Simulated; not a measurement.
# Preparing AlN (P6_3mc) as a host crystal

Aim: the runs on the perfect crystal AlN (P6_3mc) that a defect calculation needs first.

Program: an electronic-structure code. Level of theory: plane-wave PAW DFT, LDA; relaxation of the defect-free supercell from its symmetric sites, in the first sound run; inputs show where later runs differ. Results are calculated unless marked as measured.

### Step 1. Starting point

The cell holds 72 atoms: 36 Al and 36 N. Cell: a = 9.266 Å, b = 9.266 Å, c = 9.887 Å, α = 90.0°, β = 90.0°, γ = 120.0°.

Structure file:

```xyz
72
Lattice="9.2663 0.0000 0.0000 -4.6332 8.0249 0.0000 0.0000 0.0000 9.8865" Properties=species:S:1:pos:R:3 pbc="T T T"
Al    1.5444    0.8917    2.4568
Al    0.0000    1.7833    4.9285
N     0.0000    1.7833    1.8735
N     1.5444    0.8917    4.3451
Al    1.5444    0.8917    7.4001
Al    0.0000    1.7833    9.8718
N     0.0000    1.7833    6.8167
N     1.5444    0.8917    9.2884
Al    0.0000    3.5666    2.4568
Al   -1.5444    4.4583    4.9285
N    -1.5444    4.4583    1.8735
N     0.0000    3.5666    4.3451
Al    0.0000    3.5666    7.4001
Al   -1.5444    4.4583    9.8718
N    -1.5444    4.4583    6.8167
N     0.0000    3.5666    9.2884
Al   -1.5444    6.2416    2.4568
Al   -3.0888    7.1332    4.9285
N    -3.0888    7.1332    1.8735
N    -1.5444    6.2416    4.3451
Al   -1.5444    6.2416    7.4001
Al   -3.0888    7.1332    9.8718
N    -3.0888    7.1332    6.8167
N    -1.5444    6.2416    9.2884
Al    4.6332    0.8917    2.4568
Al    3.0888    1.7833    4.9285
N     3.0888    1.7833    1.8735
N     4.6332    0.8917    4.3451
Al    4.6332    0.8917    7.4001
Al    3.0888    1.7833    9.8718
N     3.0888    1.7833    6.8167
N     4.6332    0.8917    9.2884
Al    3.0888    3.5666    2.4568
Al    1.5444    4.4583    4.9285
N     1.5444    4.4583    1.8735
N     3.0888    3.5666    4.3451
Al    3.0888    3.5666    7.4001
Al    1.5444    4.4583    9.8718
N     1.5444    4.4583    6.8167
N     3.0888    3.5666    9.2884
Al    1.5444    6.2416    2.4568
Al    0.0000    7.1332    4.9285
N     0.0000    7.1332    1.8735
N     1.5444    6.2416    4.3451
Al    1.5444    6.2416    7.4001
Al    0.0000    7.1332    9.8718
N     0.0000    7.1332    6.8167
N     1.5444    6.2416    9.2884
Al    7.7219    0.8917    2.4568
Al    6.1775    1.7833    4.9285
N     6.1775    1.7833    1.8735
N     7.7219    0.8917    4.3451
Al    7.7219    0.8917    7.4001
Al    6.1775    1.7833    9.8718
N     6.1775    1.7833    6.8167
N     7.7219    0.8917    9.2884
Al    6.1775    3.5666    2.4568
Al    4.6332    4.4583    4.9285
N     4.6332    4.4583    1.8735
N     6.1775    3.5666    4.3451
Al    6.1775    3.5666    7.4001
Al    4.6332    4.4583    9.8718
N     4.6332    4.4583    6.8167
N     6.1775    3.5666    9.2884
Al    4.6332    6.2416    2.4568
Al    3.0888    7.1332    4.9285
N     3.0888    7.1332    1.8735
N     4.6332    6.2416    4.3451
Al    4.6332    6.2416    7.4001
Al    3.0888    7.1332    9.8718
N     3.0888    7.1332    6.8167
N     4.6332    6.2416    9.2884
```

### Step 2. Defect free supercell relaxed from its symmetric sites

This cell, the one that will hold the defects, is built from the relaxed host. Its coarser k-points can move the atoms a little, so it is relaxed from the symmetric sites, as the reference for the test of stability.

pristine.symmetric/input.yaml

```yaml
crystal:
  lattice:
    - [9.2663134226, 0.0, 0.0]
    - [-4.6331567113, 8.0248628234, 0.0]
    - [0.0, 0.0, 9.8865429035]
  atoms:
    - { symbol: Al, position: [0.2222222222, 0.1111111111, 0.2485037748] }
    - { symbol: Al, position: [0.1111111111, 0.2222222222, 0.4985037748] }
    - { symbol: "N", position: [0.1111111111, 0.2222222222, 0.1894962252] }
    - { symbol: "N", position: [0.2222222222, 0.1111111111, 0.4394962252] }
    - { symbol: Al, position: [0.2222222222, 0.1111111111, 0.7485037748] }
    - { symbol: Al, position: [0.1111111111, 0.2222222222, 0.9985037748] }
    - { symbol: "N", position: [0.1111111111, 0.2222222222, 0.6894962252] }
    - { symbol: "N", position: [0.2222222222, 0.1111111111, 0.9394962252] }
    - { symbol: Al, position: [0.2222222222, 0.4444444444, 0.2485037748] }
    - { symbol: Al, position: [0.1111111111, 0.5555555556, 0.4985037748] }
    - { symbol: "N", position: [0.1111111111, 0.5555555556, 0.1894962252] }
    - { symbol: "N", position: [0.2222222222, 0.4444444444, 0.4394962252] }
    - { symbol: Al, position: [0.2222222222, 0.4444444444, 0.7485037748] }
    - { symbol: Al, position: [0.1111111111, 0.5555555556, 0.9985037748] }
    - { symbol: "N", position: [0.1111111111, 0.5555555556, 0.6894962252] }
    - { symbol: "N", position: [0.2222222222, 0.4444444444, 0.9394962252] }
    - { symbol: Al, position: [0.2222222222, 0.7777777778, 0.2485037748] }
    - { symbol: Al, position: [0.1111111111, 0.8888888889, 0.4985037748] }
    - { symbol: "N", position: [0.1111111111, 0.8888888889, 0.1894962252] }
    - { symbol: "N", position: [0.2222222222, 0.7777777778, 0.4394962252] }
    - { symbol: Al, position: [0.2222222222, 0.7777777778, 0.7485037748] }
    - { symbol: Al, position: [0.1111111111, 0.8888888889, 0.9985037748] }
    - { symbol: "N", position: [0.1111111111, 0.8888888889, 0.6894962252] }
    - { symbol: "N", position: [0.2222222222, 0.7777777778, 0.9394962252] }
    - { symbol: Al, position: [0.5555555556, 0.1111111111, 0.2485037748] }
    - { symbol: Al, position: [0.4444444444, 0.2222222222, 0.4985037748] }
    - { symbol: "N", position: [0.4444444444, 0.2222222222, 0.1894962252] }
    - { symbol: "N", position: [0.5555555556, 0.1111111111, 0.4394962252] }
    - { symbol: Al, position: [0.5555555556, 0.1111111111, 0.7485037748] }
    - { symbol: Al, position: [0.4444444444, 0.2222222222, 0.9985037748] }
    - { symbol: "N", position: [0.4444444444, 0.2222222222, 0.6894962252] }
    - { symbol: "N", position: [0.5555555556, 0.1111111111, 0.9394962252] }
    - { symbol: Al, position: [0.5555555556, 0.4444444444, 0.2485037748] }
    - { symbol: Al, position: [0.4444444444, 0.5555555556, 0.4985037748] }
    - { symbol: "N", position: [0.4444444444, 0.5555555556, 0.1894962252] }
    - { symbol: "N", position: [0.5555555556, 0.4444444444, 0.4394962252] }
    - { symbol: Al, position: [0.5555555556, 0.4444444444, 0.7485037748] }
    - { symbol: Al, position: [0.4444444444, 0.5555555556, 0.9985037748] }
    - { symbol: "N", position: [0.4444444444, 0.5555555556, 0.6894962252] }
    - { symbol: "N", position: [0.5555555556, 0.4444444444, 0.9394962252] }
    - { symbol: Al, position: [0.5555555556, 0.7777777778, 0.2485037748] }
    - { symbol: Al, position: [0.4444444444, 0.8888888889, 0.4985037748] }
    - { symbol: "N", position: [0.4444444444, 0.8888888889, 0.1894962252] }
    - { symbol: "N", position: [0.5555555556, 0.7777777778, 0.4394962252] }
    - { symbol: Al, position: [0.5555555556, 0.7777777778, 0.7485037748] }
    - { symbol: Al, position: [0.4444444444, 0.8888888889, 0.9985037748] }
    - { symbol: "N", position: [0.4444444444, 0.8888888889, 0.6894962252] }
    - { symbol: "N", position: [0.5555555556, 0.7777777778, 0.9394962252] }
    - { symbol: Al, position: [0.8888888889, 0.1111111111, 0.2485037748] }
    - { symbol: Al, position: [0.7777777778, 0.2222222222, 0.4985037748] }
    - { symbol: "N", position: [0.7777777778, 0.2222222222, 0.1894962252] }
    - { symbol: "N", position: [0.8888888889, 0.1111111111, 0.4394962252] }
    - { symbol: Al, position: [0.8888888889, 0.1111111111, 0.7485037748] }
    - { symbol: Al, position: [0.7777777778, 0.2222222222, 0.9985037748] }
    - { symbol: "N", position: [0.7777777778, 0.2222222222, 0.6894962252] }
    - { symbol: "N", position: [0.8888888889, 0.1111111111, 0.9394962252] }
    - { symbol: Al, position: [0.8888888889, 0.4444444444, 0.2485037748] }
    - { symbol: Al, position: [0.7777777778, 0.5555555556, 0.4985037748] }
    - { symbol: "N", position: [0.7777777778, 0.5555555556, 0.1894962252] }
    - { symbol: "N", position: [0.8888888889, 0.4444444444, 0.4394962252] }
    - { symbol: Al, position: [0.8888888889, 0.4444444444, 0.7485037748] }
    - { symbol: Al, position: [0.7777777778, 0.5555555556, 0.9985037748] }
    - { symbol: "N", position: [0.7777777778, 0.5555555556, 0.6894962252] }
    - { symbol: "N", position: [0.8888888889, 0.4444444444, 0.9394962252] }
    - { symbol: Al, position: [0.8888888889, 0.7777777778, 0.2485037748] }
    - { symbol: Al, position: [0.7777777778, 0.8888888889, 0.4985037748] }
    - { symbol: "N", position: [0.7777777778, 0.8888888889, 0.1894962252] }
    - { symbol: "N", position: [0.8888888889, 0.7777777778, 0.4394962252] }
    - { symbol: Al, position: [0.8888888889, 0.7777777778, 0.7485037748] }
    - { symbol: Al, position: [0.7777777778, 0.8888888889, 0.9985037748] }
    - { symbol: "N", position: [0.7777777778, 0.8888888889, 0.6894962252] }
    - { symbol: "N", position: [0.8888888889, 0.7777777778, 0.9394962252] }
basis:
  ecutwfc: 420
  xc_grid: 2
hamiltonian:
  xc: lda
kpoints:
  mp_grid: { grid: [1, 1, 1] }
scf:
  occupations: { method: fermi_dirac, width: 0.01 }
  max_iter: 80
output:
  forces: true
relax:
  f_tol: 0.01
  max_steps: 60
  escape_saddle: false
checkpoint:
  write: "../pristine.symmetric.run"
  compress: false
  write_wavefunctions: false
  write_every: 100000
```

Started as:

```bash
$ dft run input.yaml --threads 4 --pin off --max-ram 7536MiB --backend cpu --events-out ev --progress --plain --runs-dir out
```

Numbers of over 12 decimals in the logs are rounded to 6 here.

Log:

```text
[... repeated set-up lines and file paths are left out, and long positions are rounded to six places ...]
Engine: dft, x86_64-unknown-linux-gnu
Pseudopotentials: kind: paw
Pseudopotential: Al, paw, valence charge 3, recommended cutoff 420 eV (normal), Al.paw
Pseudopotential: N, paw, valence charge 5, recommended cutoff 420 eV (normal), N.paw
Functional definition: SPW92
  exchange = slater_x
  correlation = pw_c
Crystal: 72 atoms, lattice volume = 735.172 Å³
Basis set: ecut = 420 eV, 14445 PW (Γ), exchange–correlation on 128×128×144 points (8 copies of the dense FFT grid, shifted against one another)
Bands: 216, of which v1, the nominal top of the filled ones, is band 144 counted from 1 (143 counted from 0)
Symmetry: 216 space group operations
Space group: P63mc (ITA 186), of the structure as read, at distance tolerance 9.0e-5 Å
k-points: 1
Non-local potential: Al, projectors of the file, l = 0: 2, l = 1: 2, l = 2: 1
Non-local potential: N, projectors of the file, l = 0: 2, l = 1: 2, l = 2: 1
PAW form: soft (Blöchl's): semilocal exchange-correlation on the pseudo side does not see the compensation charge
PAW frozen core: Al, regenerated for the run's functional, and the local potential with it (the file was generated under x = pbe(κ = 0.804, μ = 0.219515), c = pbe(β = 0.066725))
PAW frozen core: N, regenerated for the run's functional, and the local potential with it (the file was generated under x = pbe(κ = 0.804, μ = 0.219515), c = pbe(β = 0.066725))
PAW one-centre angular grid: Al, 110 points (default); XC on 64 Gauss nodes
PAW one-centre angular grid: N, 110 points (default); XC on 64 Gauss nodes
Initial density: superposition of atomic densities (neutral atoms: chi_scale 0, normalization atom), corrected by the library's trained network
Initial wavefunctions: pseudopotential atomic-orbital guess
Functional: x = slater, c = lda
SCF iter   1: F=—  HF=-32031.585507 eV  |F-HF|=—  |Δ(HF+E_count)|=         —  Δρ=6.50e-3  dr2=2.98e-1  ethr=1.77e-3  ⟨swp⟩=6.0  Hψ=879  notcnv=0  defer=47
preconditioner: auto → Resta (q_TF=auto, 2.334 Å⁻¹)  ε∞=4.2  [insulator: Δε(μ)=4.339 eV  Ē_g=13.037 eV  σ=0.010 eV  W_gap=1.00  n_scr=144 (ndim 8)  ℏωp=23.2 eV  f_vac=0.000  D(μ)=0.00/eV (n_scr^D=0)  ε∞_Penn≈4.2]
SCF iter   2: F=—  HF=-32031.488025 eV  |F-HF|=—  |Δ(HF+E_count)|=   9.75e-2  Δρ=2.67e-3  dr2=2.68e-2  ethr=1.04e-4  ⟨swp⟩=2.0  Hψ=322  notcnv=0  defer=68
SCF iter   3: F=—  HF=-32031.478110 eV  |F-HF|=—  |Δ(HF+E_count)|=   9.92e-3  Δρ=9.39e-4  dr2=4.13e-3  ethr=9.31e-6  ⟨swp⟩=2.0  Hψ=152  notcnv=0  defer=68
SCF iter   4: F=—  HF=-32031.476409 eV  |F-HF|=—  |Δ(HF+E_count)|=   1.70e-3  Δρ=1.03e-4  dr2=5.35e-5  ethr=1.43e-6  ⟨swp⟩=3.0  Hψ=344  notcnv=0  defer=68
SCF iter   5: F=—  HF=-32031.477104 eV  |F-HF|=—  |Δ(HF+E_count)|=   6.95e-4  Δρ=1.83e-5  dr2=2.17e-6  ethr=8.68e-10  ⟨swp⟩=3.0  Hψ=732  notcnv=0
SCF iter   6: F=-32031.477103 eV  HF=-32031.477103 eV  |F-HF|=2.99e-8  |Δ(HF+E_count)|=   7.48e-7  Δρ=2.29e-6  dr2=4.48e-8  ethr=7.54e-10  ⟨swp⟩=2.0  Hψ=512  notcnv=0
SCF 1 converged in 6 iterations: F = -32031.477103 eV  dr2 = 4.48e-8
  greatest PAW one-centre occupation: 0.779 electrons in one spin orbital (limit 2), on the N atom at site 71 (counted from 0), in its partial waves of l = 0
relax step   1: F+E_penalty+E_count = -32031.47710289 eV  Δ(F+E_penalty+E_count) = +0.000e0 eV  max|allowed force component| = 7.504e-2 eV/Å  Δτ_max = 0.0000 Å  (6 SCF iters, dr2 threshold 2.50e-6 eV, accepted)
[...]
relax step   2: F+E_penalty+E_count = -32031.48057847 eV  Δ(F+E_penalty+E_count) = -3.476e-3 eV  max|allowed force component| = 5.586e-2 eV/Å  Δτ_max = 0.0007 Å  (4 SCF iters, dr2 threshold 3.52e-7 eV, accepted)
relax step   3: F+E_penalty+E_count = -32031.48494965 eV  Δ(F+E_penalty+E_count) = -4.371e-3 eV  max|allowed force component| = 8.156e-4 eV/Å  Δτ_max = 0.0022 Å  (5 SCF iters, dr2 threshold 1.95e-7 eV, accepted)
[...]
relax step   4: F+E_penalty+E_count = -32031.48494965 eV  Δ(F+E_penalty+E_count) = -4.446e-9 eV  max|allowed force component| = 8.074e-4 eV/Å  Δτ_max = 0.0000 Å  (2 SCF iters, accepted)
SCF converged after 2 iterations
Free energy (F): -32031.484950 eV
Harris-Foulkes:  -32031.484950 eV  (|F-HF|=5.35e-10)
Internal energy: -32031.484950 eV  (E = F + TS)
E sigma→0 (E₀):  -32031.484950 eV
Fermi energy:    9.360937 eV
--- Per-component energies (eV) ---
  E_band       = 546.632318
  E_kinetic    = 5766.304112
  E_local      = -8032.912890  (includes V_loc(G=0)·N_el)
  E_nonlocal   = 2070.499124
  E_hartree    = 2760.511559
  E_xc         = -3630.548630
  E_vxc        = -3884.822545  (∫ρ·V_xc dr)
  E_paw        = -20237.395493  (= ΣΔE_a)
  E_vpaw       = -893.462343  (= ΣTr[D̂ρ^β])
  E_aug_tail   = 0.003301  (compensation charges beyond the density's cutoff)
  E_ewald      = -10732.833414
  E_core_change = 4.887381  (= ΣΔE_core)
  E_smearing   = -0.000000  (= −TS)
  E_closure    = 0.000000  (closes the sum)
  Σ components = -32031.484950   (vs F -32031.484950, Δ=0.00e0)
--- Forces (eV/Å), atoms counted from 1 ---
  atom   1  Al     0.00000000    -0.00000000    -0.00080111
  atom   2  Al    -0.00000000     0.00000000    -0.00080111
  atom   3  N      0.00000000    -0.00000000     0.00081360
  atom   4  N      0.00000000     0.00000000     0.00081360
  atom   5  Al     0.00000000    -0.00000000    -0.00080111
  atom   6  Al    -0.00000000     0.00000000    -0.00080111
  atom   7  N      0.00000000     0.00000000     0.00081360
  atom   8  N      0.00000000     0.00000000     0.00081360
  atom   9  Al     0.00000000    -0.00000000    -0.00080111
  atom  10  Al    -0.00000000     0.00000000    -0.00080111
  atom  11  N      0.00000000    -0.00000000     0.00081360
  atom  12  N      0.00000000     0.00000000     0.00081360
  atom  13  Al     0.00000000    -0.00000000    -0.00080111
  atom  14  Al    -0.00000000     0.00000000    -0.00080111
  atom  15  N      0.00000000    -0.00000000     0.00081360
  atom  16  N      0.00000000     0.00000000     0.00081360
  atom  17  Al     0.00000000    -0.00000000    -0.00080111
  atom  18  Al     0.00000000     0.00000000    -0.00080111
  atom  19  N      0.00000000    -0.00000000     0.00081360
  atom  20  N      0.00000000     0.00000000     0.00081360
  atom  21  Al     0.00000000    -0.00000000    -0.00080111
  atom  22  Al     0.00000000     0.00000000    -0.00080111
  atom  23  N     -0.00000000    -0.00000000     0.00081360
  atom  24  N      0.00000000     0.00000000     0.00081360
[...]
atom  65  Al     0.00000000    -0.00000000    -0.00080111
  atom  66  Al    -0.00000000     0.00000000    -0.00080111
  atom  67  N      0.00000000    -0.00000000     0.00081360
  atom  68  N      0.00000000     0.00000000     0.00081360
  atom  69  Al     0.00000000    -0.00000000    -0.00080111
  atom  70  Al    -0.00000000     0.00000000    -0.00080111
  atom  71  N     -0.00000000    -0.00000000     0.00081360
  atom  72  N      0.00000000    -0.00000000     0.00081360
  max |Σ_I F_I| component: 4.50e-4 eV/Å
--- Relaxed structure (4 steps of the walk, 4 accepted, 0 SCFs on fresh bases) ---
  F+E_penalty+E_count = -32031.48494965 eV   max|allowed force component| = 8.074e-4 eV/Å
  atoms:
    - { symbol: Al, position: [0.222222, 0.111111, 0.248212] }
    - { symbol: Al, position: [0.111111, 0.222222, 0.498212] }
    - { symbol: N, position: [0.111111, 0.222222, 0.189788] }
    - { symbol: N, position: [0.222222, 0.111111, 0.439788] }
    - { symbol: Al, position: [0.222222, 0.111111, 0.748212] }
    - { symbol: Al, position: [0.111111, 0.222222, 0.998212] }
    - { symbol: N, position: [0.111111, 0.222222, 0.689788] }
    - { symbol: N, position: [0.222222, 0.111111, 0.939788] }
    - { symbol: Al, position: [0.222222, 0.444444, 0.248212] }
    - { symbol: Al, position: [0.111111, 0.555556, 0.498212] }
    - { symbol: N, position: [0.111111, 0.555556, 0.189788] }
    - { symbol: N, position: [0.222222, 0.444444, 0.439788] }
    - { symbol: Al, position: [0.222222, 0.444444, 0.748212] }
    - { symbol: Al, position: [0.111111, 0.555556, 0.998212] }
    - { symbol: N, position: [0.111111, 0.555556, 0.689788] }
    - { symbol: N, position: [0.222222, 0.444444, 0.939788] }
    - { symbol: Al, position: [0.222222, 0.777778, 0.248212] }
    - { symbol: Al, position: [0.111111, 0.888889, 0.498212] }
    - { symbol: N, position: [0.111111, 0.888889, 0.189788] }
    - { symbol: N, position: [0.222222, 0.777778, 0.439788] }
    - { symbol: Al, position: [0.222222, 0.777778, 0.748212] }
    - { symbol: Al, position: [0.111111, 0.888889, 0.998212] }
    - { symbol: N, position: [0.111111, 0.888889, 0.689788] }
    - { symbol: N, position: [0.222222, 0.777778, 0.939788] }
    - { symbol: Al, position: [0.555556, 0.111111, 0.248212] }
    - { symbol: Al, position: [0.444444, 0.222222, 0.498212] }
    - { symbol: N, position: [0.444444, 0.222222, 0.189788] }
    - { symbol: N, position: [0.555556, 0.111111, 0.439788] }
    - { symbol: Al, position: [0.555556, 0.111111, 0.748212] }
    - { symbol: Al, position: [0.444444, 0.222222, 0.998212] }
    - { symbol: N, position: [0.444444, 0.222222, 0.689788] }
    - { symbol: N, position: [0.555556, 0.111111, 0.939788] }
    - { symbol: Al, position: [0.555556, 0.444444, 0.248212] }
    - { symbol: Al, position: [0.444444, 0.555556, 0.498212] }
    - { symbol: N, position: [0.444444, 0.555556, 0.189788] }
    - { symbol: N, position: [0.555556, 0.444444, 0.439788] }
    - { symbol: Al, position: [0.555556, 0.444444, 0.748212] }
    - { symbol: Al, position: [0.444444, 0.555556, 0.998212] }
    - { symbol: N, position: [0.444444, 0.555556, 0.689788] }
    - { symbol: N, position: [0.555556, 0.444444, 0.939788] }
    - { symbol: Al, position: [0.555556, 0.777778, 0.248212] }
    - { symbol: Al, position: [0.444444, 0.888889, 0.498212] }
    - { symbol: N, position: [0.444444, 0.888889, 0.189788] }
    - { symbol: N, position: [0.555556, 0.777778, 0.439788] }
    - { symbol: Al, position: [0.555556, 0.777778, 0.748212] }
    - { symbol: Al, position: [0.444444, 0.888889, 0.998212] }
    - { symbol: N, position: [0.444444, 0.888889, 0.689788] }
    - { symbol: N, position: [0.555556, 0.777778, 0.939788] }
[...]
- { symbol: Al, position: [0.888889, 0.444444, 0.248212] }
    - { symbol: Al, position: [0.777778, 0.555556, 0.498212] }
    - { symbol: N, position: [0.777778, 0.555556, 0.189788] }
    - { symbol: N, position: [0.888889, 0.444444, 0.439788] }
    - { symbol: Al, position: [0.888889, 0.444444, 0.748212] }
    - { symbol: Al, position: [0.777778, 0.555556, 0.998212] }
    - { symbol: N, position: [0.777778, 0.555556, 0.689788] }
    - { symbol: N, position: [0.888889, 0.444444, 0.939788] }
    - { symbol: Al, position: [0.888889, 0.777778, 0.248212] }
    - { symbol: Al, position: [0.777778, 0.888889, 0.498212] }
    - { symbol: N, position: [0.777778, 0.888889, 0.189788] }
    - { symbol: N, position: [0.888889, 0.777778, 0.439788] }
    - { symbol: Al, position: [0.888889, 0.777778, 0.748212] }
    - { symbol: Al, position: [0.777778, 0.888889, 0.998212] }
    - { symbol: N, position: [0.777778, 0.888889, 0.689788] }
    - { symbol: N, position: [0.888889, 0.777778, 0.939788] }
```

It took 2.6 s on 4 threads of AMD EPYC 9R45, shared host; peak memory 0.79 GiB; 8.9 s of CPU time.

No atom moved by 0.005 Å in the relaxation.

[end of part 1 of 2]

[Logs are printed without paths, hosts, clocks, repeated set-up lines and the standing remarks that a program may print on its own settings, such as how far it seeks lower states.]

[Hosts, paths, dates, database ids (printed as entryN), source tags and the programs' standing remarks are cut or masked in the printed files.]

[Runs of the host that timed out are not shown.]

[For some hosts the program warned that the k-mesh of the response run may be too coarse for force constants and the static dielectric constant; such warnings are not always shown.]
